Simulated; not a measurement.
Records of electronic-structure calculations.

```
! title: NiSn5: relaxing a made-up structure
! method: DFT, PBEsol, plane-wave PAW, files of the set soft_1, scalar-relativistic, ferromagnetic start, cell and ions relaxed at zero pressure; PAW set soft_1
! program: unnamed code
! settings: cutoff 420 eV, 5×8×8 k-mesh, Fermi-Dirac occupations, smearing width 0.05 eV, collinear spin, PAW set soft 1, starting moments 0 0 0 0 0 1 μB
! cost: 1 run, 9.6 min in all on 4 threads of Arm Neoverse V1, shared host (the runs of this entry)
! notes: The program’s warnings: seeded moment not kept.
! space group, relaxed: Cmmm
! conventional cell: a = 3.191, b = 17.827, c = 5.110 Å; α = 90.0°, β = 90.0°, γ = 90.0°
! volume per atom: 24.23 Å³ (guess 24.61)
! total moment: 0.00 μB in the cell of 6 atoms
CELL_PARAMETERS angstrom
5.11045 0.00000 0.00000
0.00000 1.59550 8.91365
0.00000 -1.59550 8.91365
ATOMIC_POSITIONS crystal
Sn 0.50000 0.57476 0.57476
Sn 0.50000 0.81221 0.81221
Sn 0.00000 0.36644 0.36644
Sn 0.00000 0.69348 0.69348
Sn 0.00000 0.02053 0.02053
Ni 0.50000 0.19348 0.19348
```

[Logs are printed without paths, hosts, clocks, repeated set-up lines and the standing remarks that a program may print on its own settings, such as how far it seeks lower states.]

[Hosts, paths, dates, database ids (printed as entryN), source tags and the programs' standing remarks are cut or masked in the printed files.]
